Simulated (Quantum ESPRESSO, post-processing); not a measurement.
# puckered GeSe, 1 layer: a series in strain along the second axis, part 6 of 6

Aim: how the results for puckered GeSe, 1 layer change with strain along the second axis.

Quantum ESPRESSO 7.5; plane-wave DFT, PBE, GBRV ultrasoft pseudopotentials.

So far. Step 2 (Variable-cell relaxation of the reference):  The last row is no step: it is a fresh SCF in the final cell with a new plane-wave basis, -0 meV from the row before. Step 6 (Bands along a path, -4 %): Along this path the valence top lies near X and the conduction bottom near Y.

**11. Relaxation with pw.x, 4 %**

Contents of m8.relax.in:

```
&control
  prefix = 'm8.relax'
  outdir = './out'
  pseudo_dir = './pseudo'
  nstep = 40
  forc_conv_thr = 0.0003
  calculation = 'relax'
  tstress = .true.
/
&system
  ibrav = 0
  nat = 4
  ntyp = 2
  ecutwfc = 50
  ecutrho = 250
  occupations = 'smearing'
  smearing = 'fd'
  degauss = 0.002
/
&electrons
  conv_thr = 1e-09
  mixing_beta = 0.4
  electron_maxstep = 120
  mixing_mode = 'plain'
/
&ions
/
ATOMIC_SPECIES
  Ge  72.6300  ge_pbe_v1.4.uspp.F.UPF
  Se  78.9710  se_pbe_v1.uspp.F.UPF
CELL_PARAMETERS angstrom
  4.28678901100000 0.00000000000000 0.00000000000000
  0.00000000000000 4.13019739080000 0.00000000000000
  0.00000000000000 0.00000000000000 17.59600000000000
ATOMIC_POSITIONS crystal
  Ge  0.043850895600 0.000000000000 0.431073223400
  Se  0.456149104400 0.500000000000 0.426184192800
  Se  0.956149104400 0.000000000000 0.573815807200
  Ge  0.543850895600 0.500000000000 0.568926776600
K_POINTS automatic
  8 8 1 0 0 0
```

Launch:

```console
$ OMP_NUM_THREADS=1 mpirun -n 4 pw.x -nk 4 -in m8.relax.in > m8.relax.out
```

Log:

```text
[banner, memory and clock lines left out]
Program PWSCF v.7.5 starts
[...]
Message from routine setup:
[...]
number of electrons       =        40.00
     number of Kohn-Sham states=           24
     kinetic-energy cutoff     =      50.0000  Ry
     charge density cutoff     =     250.0000  Ry
[...]
number of k points=    25  Fermi-Dirac smearing, width (Ry)=  0.0020
[...]
Dense  grid:   140457 G-vectors     FFT dimensions: (  48,  40, 180)
[...]
negative rho (up, down):  2.280E-04 0.000E+00
     Starting wfcs are   26 randomized atomic wfcs
[...]
negative rho (up, down):  2.488E-04 0.000E+00
[...]
estimated scf accuracy    <       0.08645991 Ry
[...]
negative rho (up, down):  2.988E-04 0.000E+00
[...]
estimated scf accuracy    <       0.00932076 Ry
[...]
negative rho (up, down):  3.659E-04 0.000E+00
[...]
estimated scf accuracy    <       0.00271244 Ry
[...]
negative rho (up, down):  3.880E-04 0.000E+00
[...]
estimated scf accuracy    <       0.00011930 Ry
[...]
negative rho (up, down):  4.010E-04 0.000E+00
[...]
estimated scf accuracy    <       0.00000971 Ry
[...]
negative rho (up, down):  4.091E-04 0.000E+00
[...]
estimated scf accuracy    <       0.00000103 Ry
[...]
negative rho (up, down):  4.139E-04 0.000E+00
[...]
estimated scf accuracy    <       0.00000018 Ry
[...]
negative rho (up, down):  4.172E-04 0.000E+00
[...]
estimated scf accuracy    <       0.00000007 Ry
[...]
negative rho (up, down):  4.191E-04 0.000E+00
[...]
estimated scf accuracy    <          1.2E-09 Ry
[...]
negative rho (up, down):  4.204E-04 0.000E+00
[...]
estimated scf accuracy    <          1.3E-09 Ry
[...]
negative rho (up, down):  4.222E-04 0.000E+00
[...]
the Fermi energy is    -0.6918 ev
!    total energy              =    -514.56219553 Ry
     estimated scf accuracy    <          2.1E-11 Ry
     smearing contrib. (-TS)   =      -0.00000000 Ry
     internal energy E=F+TS    =    -514.56219553 Ry
[...]
one-electron contribution =   -1248.58911394 Ry
     hartree contribution      =     643.66528400 Ry
     xc contribution           =    -175.68313851 Ry
     ewald contribution        =     266.04477292 Ry
     convergence has been achieved in  11 iterations
     negative rho (up, down):  4.222E-04 0.000E+00
[...]
Total force =     0.009378     Total SCF correction =     0.000014
[...]
negative rho (up, down):  4.222E-04 0.000E+00
[...]
negative rho (up, down):  4.239E-04 0.000E+00
[...]
negative rho (up, down):  4.231E-04 0.000E+00
[...]
estimated scf accuracy    <       0.00000334 Ry
[...]
negative rho (up, down):  4.227E-04 0.000E+00
[...]
estimated scf accuracy    <       0.00000037 Ry
[...]
negative rho (up, down):  4.224E-04 0.000E+00
[...]
estimated scf accuracy    <       0.00000009 Ry
[...]
negative rho (up, down):  4.223E-04 0.000E+00
[...]
estimated scf accuracy    <          5.5E-09 Ry
[...]
negative rho (up, down):  4.222E-04 0.000E+00
[...]
the Fermi energy is    -0.6945 ev
!    total energy              =    -514.56227608 Ry
     estimated scf accuracy    <          7.7E-10 Ry
     smearing contrib. (-TS)   =      -0.00000000 Ry
     internal energy E=F+TS    =    -514.56227608 Ry
[...]
one-electron contribution =   -1249.45727222 Ry
     hartree contribution      =     644.09888492 Ry
     xc contribution           =    -175.68647982 Ry
     ewald contribution        =     266.48259104 Ry
     convergence has been achieved in   5 iterations
     negative rho (up, down):  4.222E-04 0.000E+00
[...]
Total force =     0.007786     Total SCF correction =     0.000067
[...]
negative rho (up, down):  4.222E-04 0.000E+00
[...]
WARNING: bfgs curvature condition failed, Theta= 0.965
[...]
negative rho (up, down):  4.239E-04 0.000E+00
[...]
negative rho (up, down):  4.231E-04 0.000E+00
[...]
estimated scf accuracy    <       0.00000402 Ry
[...]
negative rho (up, down):  4.227E-04 0.000E+00
[...]
estimated scf accuracy    <       0.00000044 Ry
[...]
negative rho (up, down):  4.223E-04 0.000E+00
[...]
estimated scf accuracy    <       0.00000010 Ry
[...]
negative rho (up, down):  4.222E-04 0.000E+00
[...]
estimated scf accuracy    <          6.6E-09 Ry
[...]
negative rho (up, down):  4.222E-04 0.000E+00
[...]
estimated scf accuracy    <          9.1E-10 Ry
[...]
negative rho (up, down):  4.221E-04 0.000E+00
[...]
estimated scf accuracy    <          1.3E-10 Ry
[...]
negative rho (up, down):  4.221E-04 0.000E+00
[...]
estimated scf accuracy    <          2.1E-11 Ry
[...]
negative rho (up, down):  4.221E-04 0.000E+00
[...]
the Fermi energy is    -0.8144 ev
!    total energy              =    -514.56234745 Ry
     estimated scf accuracy    <          3.8E-12 Ry
     smearing contrib. (-TS)   =      -0.00000000 Ry
     internal energy E=F+TS    =    -514.56234745 Ry
[...]
one-electron contribution =   -1250.35710722 Ry
     hartree contribution      =     644.54836623 Ry
     xc contribution           =    -175.69004291 Ry
     ewald contribution        =     266.93643645 Ry
     convergence has been achieved in   8 iterations
     negative rho (up, down):  4.221E-04 0.000E+00
[...]
Total force =     0.006199     Total SCF correction =     0.000004
[...]
negative rho (up, down):  4.221E-04 0.000E+00
[...]
negative rho (up, down):  4.245E-04 0.000E+00
[...]
negative rho (up, down):  4.232E-04 0.000E+00
[...]
estimated scf accuracy    <       0.00000859 Ry
[...]
negative rho (up, down):  4.226E-04 0.000E+00
[...]
estimated scf accuracy    <       0.00000098 Ry
[...]
negative rho (up, down):  4.221E-04 0.000E+00
[...]
estimated scf accuracy    <       0.00000023 Ry
[...]
negative rho (up, down):  4.220E-04 0.000E+00
[...]
estimated scf accuracy    <       0.00000002 Ry
[...]
negative rho (up, down):  4.219E-04 0.000E+00
[...]
estimated scf accuracy    <          2.3E-09 Ry
[...]
negative rho (up, down):  4.219E-04 0.000E+00
[...]
estimated scf accuracy    <          3.3E-10 Ry
[...]
negative rho (up, down):  4.219E-04 0.000E+00
[...]
estimated scf accuracy    <          1.1E-10 Ry
[...]
negative rho (up, down):  4.219E-04 0.000E+00
[...]
the Fermi energy is    -0.8169 ev
!    total energy              =    -514.56242341 Ry
     estimated scf accuracy    <          2.5E-12 Ry
     smearing contrib. (-TS)   =      -0.00000000 Ry
     internal energy E=F+TS    =    -514.56242341 Ry
[...]
one-electron contribution =   -1251.62134064 Ry
     hartree contribution      =     645.17980484 Ry
     xc contribution           =    -175.69526400 Ry
     ewald contribution        =     267.57437638 Ry
     convergence has been achieved in   8 iterations
     negative rho (up, down):  4.219E-04 0.000E+00
[...]
Total force =     0.003939     Total SCF correction =     0.000006
[...]
negative rho (up, down):  4.219E-04 0.000E+00
[...]
negative rho (up, down):  4.250E-04 0.000E+00
[...]
negative rho (up, down):  4.230E-04 0.000E+00
[...]
estimated scf accuracy    <       0.00001811 Ry
[...]
negative rho (up, down):  4.222E-04 0.000E+00
[...]
estimated scf accuracy    <       0.00000206 Ry
[...]
negative rho (up, down):  4.215E-04 0.000E+00
[...]
estimated scf accuracy    <       0.00000048 Ry
[...]
negative rho (up, down):  4.214E-04 0.000E+00
[...]
estimated scf accuracy    <       0.00000003 Ry
[...]
negative rho (up, down):  4.213E-04 0.000E+00
[...]
estimated scf accuracy    <          4.0E-09 Ry
[...]
negative rho (up, down):  4.213E-04 0.000E+00
[...]
estimated scf accuracy    <          7.4E-10 Ry
[...]
negative rho (up, down):  4.213E-04 0.000E+00
[...]
estimated scf accuracy    <          2.4E-10 Ry
[...]
negative rho (up, down):  4.213E-04 0.000E+00
[...]
estimated scf accuracy    <          1.9E-11 Ry
[...]
negative rho (up, down):  4.213E-04 0.000E+00
[...]
the Fermi energy is    -0.8187 ev
!    total energy              =    -514.56247294 Ry
     estimated scf accuracy    <          4.9E-12 Ry
     smearing contrib. (-TS)   =      -0.00000000 Ry
     internal energy E=F+TS    =    -514.56247294 Ry
[...]
one-electron contribution =   -1253.31985380 Ry
     hartree contribution      =     646.02810135 Ry
     xc contribution           =    -175.70274606 Ry
     ewald contribution        =     268.43202557 Ry
     convergence has been achieved in   9 iterations
     negative rho (up, down):  4.213E-04 0.000E+00
[...]
Total force =     0.002013     Total SCF correction =     0.000004
[...]
negative rho (up, down):  4.213E-04 0.000E+00
[...]
negative rho (up, down):  4.214E-04 0.000E+00
[...]
negative rho (up, down):  4.213E-04 0.000E+00
[...]
estimated scf accuracy    <       0.00000058 Ry
[...]
negative rho (up, down):  4.213E-04 0.000E+00
[...]
estimated scf accuracy    <       0.00000007 Ry
[...]
negative rho (up, down):  4.213E-04 0.000E+00
[...]
estimated scf accuracy    <       0.00000002 Ry
[...]
negative rho (up, down):  4.212E-04 0.000E+00
[...]
estimated scf accuracy    <          1.2E-09 Ry
[...]
negative rho (up, down):  4.212E-04 0.000E+00
[...]
estimated scf accuracy    <          1.2E-10 Ry
[...]
negative rho (up, down):  4.212E-04 0.000E+00
[...]
estimated scf accuracy    <          1.8E-11 Ry
[...]
negative rho (up, down):  4.212E-04 0.000E+00
[...]
the Fermi energy is    -0.8171 ev
!    total energy              =    -514.56247787 Ry
     estimated scf accuracy    <          3.1E-12 Ry
     smearing contrib. (-TS)   =      -0.00000000 Ry
     internal energy E=F+TS    =    -514.56247787 Ry
[...]
one-electron contribution =   -1253.45004234 Ry
     hartree contribution      =     646.09327607 Ry
     xc contribution           =    -175.70378711 Ry
     ewald contribution        =     268.49807551 Ry
     convergence has been achieved in   7 iterations
     negative rho (up, down):  4.212E-04 0.000E+00
[...]
Total force =     0.001877     Total SCF correction =     0.000004
[...]
negative rho (up, down):  4.212E-04 0.000E+00
[...]
negative rho (up, down):  4.210E-04 0.000E+00
[...]
negative rho (up, down):  4.211E-04 0.000E+00
[...]
estimated scf accuracy    <       0.00000045 Ry
[...]
negative rho (up, down):  4.212E-04 0.000E+00
[...]
estimated scf accuracy    <       0.00000008 Ry
[...]
negative rho (up, down):  4.213E-04 0.000E+00
[...]
estimated scf accuracy    <       0.00000001 Ry
[...]
negative rho (up, down):  4.213E-04 0.000E+00
[...]
estimated scf accuracy    <          1.2E-09 Ry
[...]
negative rho (up, down):  4.213E-04 0.000E+00
[...]
estimated scf accuracy    <          5.1E-11 Ry
[...]
negative rho (up, down):  4.213E-04 0.000E+00
[...]
estimated scf accuracy    <          1.1E-11 Ry
[...]
negative rho (up, down):  4.213E-04 0.000E+00
[...]
the Fermi energy is    -0.8137 ev
!    total energy              =    -514.56248379 Ry
     estimated scf accuracy    <          7.9E-13 Ry
     smearing contrib. (-TS)   =      -0.00000000 Ry
     internal energy E=F+TS    =    -514.56248379 Ry
[...]
one-electron contribution =   -1253.36069620 Ry
     hartree contribution      =     646.04898322 Ry
     xc contribution           =    -175.70429945 Ry
     ewald contribution        =     268.45352864 Ry
     convergence has been achieved in   7 iterations
     negative rho (up, down):  4.213E-04 0.000E+00
[...]
Total force =     0.001545     Total SCF correction =     0.000004
[...]
negative rho (up, down):  4.213E-04 0.000E+00
[...]
negative rho (up, down):  4.206E-04 0.000E+00
[...]
negative rho (up, down):  4.209E-04 0.000E+00
[...]
estimated scf accuracy    <       0.00000056 Ry
[...]
negative rho (up, down):  4.213E-04 0.000E+00
[...]
estimated scf accuracy    <       0.00000012 Ry
[...]
negative rho (up, down):  4.214E-04 0.000E+00
[...]
estimated scf accuracy    <          9.0E-09 Ry
[...]
negative rho (up, down):  4.215E-04 0.000E+00
[...]
estimated scf accuracy    <          1.6E-09 Ry
[...]
negative rho (up, down):  4.215E-04 0.000E+00
[...]
estimated scf accuracy    <          4.4E-11 Ry
[...]
negative rho (up, down):  4.216E-04 0.000E+00
[...]
the Fermi energy is    -0.8079 ev
!    total energy              =    -514.56248992 Ry
     estimated scf accuracy    <          7.3E-12 Ry
     smearing contrib. (-TS)   =      -0.00000000 Ry
     internal energy E=F+TS    =    -514.56248992 Ry
[...]
one-electron contribution =   -1252.99161154 Ry
     hartree contribution      =     645.86526919 Ry
     xc contribution           =    -175.70422898 Ry
     ewald contribution        =     268.26808140 Ry
     convergence has been achieved in   6 iterations
     negative rho (up, down):  4.216E-04 0.000E+00
[...]
Total force =     0.000949     Total SCF correction =     0.000006
[...]
negative rho (up, down):  4.216E-04 0.000E+00
[...]
negative rho (up, down):  4.208E-04 0.000E+00
[...]
negative rho (up, down):  4.212E-04 0.000E+00
[...]
estimated scf accuracy    <       0.00000023 Ry
[...]
negative rho (up, down):  4.215E-04 0.000E+00
[...]
estimated scf accuracy    <       0.00000005 Ry
[...]
negative rho (up, down):  4.217E-04 0.000E+00
[...]
estimated scf accuracy    <          5.2E-09 Ry
[...]
negative rho (up, down):  4.218E-04 0.000E+00
[...]
estimated scf accuracy    <          8.0E-10 Ry
[...]
negative rho (up, down):  4.218E-04 0.000E+00
[...]
estimated scf accuracy    <          1.6E-11 Ry
[...]
negative rho (up, down):  4.218E-04 0.000E+00
[...]
the Fermi energy is    -0.8039 ev
!    total energy              =    -514.56249209 Ry
     estimated scf accuracy    <          2.5E-12 Ry
     smearing contrib. (-TS)   =      -0.00000000 Ry
     internal energy E=F+TS    =    -514.56249209 Ry
[...]
one-electron contribution =   -1252.57275872 Ry
     hartree contribution      =     645.65664893 Ry
     xc contribution           =    -175.70359877 Ry
     ewald contribution        =     268.05721648 Ry
     convergence has been achieved in   6 iterations
     negative rho (up, down):  4.218E-04 0.000E+00
[...]
Total force =     0.000655     Total SCF correction =     0.000003
[...]
negative rho (up, down):  4.218E-04 0.000E+00
[...]
```

Run time: 14 min. Hardware: 4 MPI ranks of Arm Neoverse N1, shared host; peak memory 1 GiB; 58 min of CPU time.

Step by step:

```csv
step,energy less that of the first step (eV),largest force (eV/Å)
1,0.0000,0.1212
2,-0.0011,0.1019
3,-0.0021,0.0819
4,-0.0031,0.0532
5,-0.0038,0.0298
6,-0.0038,0.0295
7,-0.0039,0.0258
8,-0.0040,0.0172
9,-0.0040,0.0090
10,-0.0040,0.0097
11,-0.0041,0.0107
12,-0.0041,0.0108
13,-0.0041,0.0086
14,-0.0041,0.0045
```

The atoms that moved most (Å):

```csv
atom,dx,dy,dz,length
Se3,-0.015,0.000,-0.016,0.022
Se2,-0.015,0.000,0.016,0.022
Ge4,0.015,0.000,-0.002,0.015
Ge1,0.015,0.000,0.002,0.015
```

The relaxed structure:

```xyz
4
Lattice="4.2868 0.0000 0.0000 0.0000 4.1302 0.0000 0.0000 0.0000 17.5960" Properties=species:S:1:pos:R:3
Ge    0.2030    0.0000    7.5873
Se    1.9404    2.0651    7.5148
Se    4.0838    0.0000   10.0812
Ge    2.3464    2.0651   10.0087
```

The relaxation lowers the energy by 1 meV an atom.

Read from the output:

* free energy: -7000.9794 eV
* Fermi energy: -0.8083 eV

**12. Ground state, 4 %**

Contents of m8.scf.in:

```
&control
  prefix = 'm8.scf'
  outdir = './out'
  pseudo_dir = './pseudo'
  calculation = 'scf'
  tprnfor = .true.
/
&system
  ibrav = 0
  nat = 4
  ntyp = 2
  ecutwfc = 40
  ecutrho = 200
  occupations = 'smearing'
  smearing = 'fd'
  degauss = 0.002
  nbnd = 24
/
&electrons
  conv_thr = 1e-09
  mixing_beta = 0.4
  electron_maxstep = 120
  mixing_mode = 'plain'
/
ATOMIC_SPECIES
  Ge  72.6300  ge_pbe_v1.4.uspp.F.UPF
  Se  78.9710  se_pbe_v1.uspp.F.UPF
CELL_PARAMETERS angstrom
  4.28678901100000 0.00000000000000 0.00000000000000
  0.00000000000000 4.13019739080000 0.00000000000000
  0.00000000000000 0.00000000000000 17.59600000000000
ATOMIC_POSITIONS crystal
  Ge  0.047355303200 0.000000000000 0.431195243800
  Se  0.452644696800 0.500000000000 0.427076799400
  Se  0.952644696800 0.000000000000 0.572923200600
  Ge  0.547355303200 0.500000000000 0.568804756200
K_POINTS automatic
  8 8 1 0 0 0
```

Launch:

```console
$ OMP_NUM_THREADS=1 mpirun -n 4 pw.x -nk 4 -in m8.scf.in > m8.scf.out
```

Log:

```text
[banner, memory and clock lines left out]
Program PWSCF v.7.5 starts
[...]
Message from routine setup:
[...]
number of electrons       =        40.00
     number of Kohn-Sham states=           24
     kinetic-energy cutoff     =      40.0000  Ry
     charge density cutoff     =     200.0000  Ry
[...]
number of k points=    25  Fermi-Dirac smearing, width (Ry)=  0.0020
[...]
Dense  grid:   100451 G-vectors     FFT dimensions: (  40,  36, 150)
[...]
negative rho (up, down):  3.125E-04 0.000E+00
     Starting wfcs are   26 randomized atomic wfcs
[...]
negative rho (up, down):  2.668E-04 0.000E+00
[...]
estimated scf accuracy    <       0.08370967 Ry
[...]
negative rho (up, down):  2.770E-04 0.000E+00
[...]
estimated scf accuracy    <       0.00933233 Ry
[...]
negative rho (up, down):  3.515E-04 0.000E+00
[...]
estimated scf accuracy    <       0.00271339 Ry
[...]
negative rho (up, down):  3.502E-04 0.000E+00
[...]
estimated scf accuracy    <       0.00011402 Ry
[...]
negative rho (up, down):  3.523E-04 0.000E+00
[...]
estimated scf accuracy    <       0.00001015 Ry
[...]
negative rho (up, down):  3.553E-04 0.000E+00
[...]
estimated scf accuracy    <       0.00000118 Ry
[...]
negative rho (up, down):  3.579E-04 0.000E+00
[...]
estimated scf accuracy    <       0.00000018 Ry
[...]
negative rho (up, down):  3.601E-04 0.000E+00
[...]
estimated scf accuracy    <       0.00000007 Ry
[...]
negative rho (up, down):  3.616E-04 0.000E+00
[...]
estimated scf accuracy    <          1.2E-09 Ry
[...]
negative rho (up, down):  3.625E-04 0.000E+00
[...]
estimated scf accuracy    <          2.3E-09 Ry
[...]
negative rho (up, down):  3.640E-04 0.000E+00
[...]
the Fermi energy is    -0.8078 ev
!    total energy              =    -514.56159441 Ry
     estimated scf accuracy    <          3.2E-11 Ry
     smearing contrib. (-TS)   =      -0.00000000 Ry
     internal energy E=F+TS    =    -514.56159441 Ry
[...]
one-electron contribution =   -1251.76192814 Ry
     hartree contribution      =     645.25751253 Ry
     xc contribution           =    -175.70467539 Ry
     ewald contribution        =     267.64749658 Ry
     convergence has been achieved in  11 iterations
     negative rho (up, down):  3.640E-04 0.000E+00
[...]
Total force =     0.000352     Total SCF correction =     0.000017
[...]
```

The job ended after 63 s (4 MPI ranks; peak memory 0.76 GiB).

This step gave:

```
free energy                          : -7000.9671 eV
Fermi energy                         : -0.8078 eV
valence top, on the run's zero       : -1.393 eV
conduction bottom, on the run's zero : -0.09736 eV
gap by band count                    : 1.296 eV
```

**13. The series side by side**

The series in one table, energies over the lowest:

```csv
strain along the second axis,energy (eV),gap along the path (eV),upper vacuum level over the valence top of the mesh (eV),lower vacuum level over that top (eV)
-4 %,0.0449,0.6501,4.213,4.213
-3 %,0.0248,0.7919,4.301,4.301
-2 %,0.0109,0.934,4.389,4.389
-1 %,0.0028,1.073,4.478,4.478
0 %,0.0000,1.191,4.565,4.565
1 %,0.0022,1.214,4.651,4.651
2 %,0.0092,1.24,4.738,4.738
3 %,0.0204,1.269,4.824,4.824
4 %,0.0357,1.296,4.909,4.909
```

**14. A check by hand**

A parabola through the energies within ±2 % has E = 25.13 eV × ε² -0.041 eV × ε; for the curvature, over A = 17.024 Å² this is 25.13 × 2/17.024 × 16.02 = 47 N/m.

**15. Outcome**

- in-plane stiffness along the strain: 47 N/m
- gap along the path, at -4 % and at 4 %: 0.65, 1.30 eV
- upper vacuum level over the valence top of the mesh, at -4 % and at 4 %: 4.21, 4.91 eV
- lower vacuum level over that top, at -4 % and at 4 %: 4.21, 4.91 eV

The series holds 9 members; in-plane stiffness along the strain: 47 N/m (PBE, GBRV ultrasoft). The energy is lowest near zero strain. From -4 % to 4 % the gap along the path rises from 0.65 to 1.30 eV. From -4 % to 4 % the upper vacuum level over the valence top of the mesh rises from 4.21 to 4.91 eV. From -4 % to 4 % the lower vacuum level over that top rises from 4.21 to 4.91 eV. Semilocal gaps are too small; the 1×1 cell can't ripple over many cells under compression as a free sheet would. No spin-orbit coupling.

[Logs are printed without paths, hosts, clocks, repeated set-up lines and the standing remarks that a program may print on its own settings, such as how far it seeks lower states.]

[Hosts, paths, dates, database ids (printed as entryN), source tags and the programs' standing remarks are cut or masked in the printed files.]

[Maps of the electrostatic potential energy from the unnamed code leave out the sawtooth potential of an applied field or a dipole correction, so their vacuum need not be flat; planar profiles and work functions include it.]
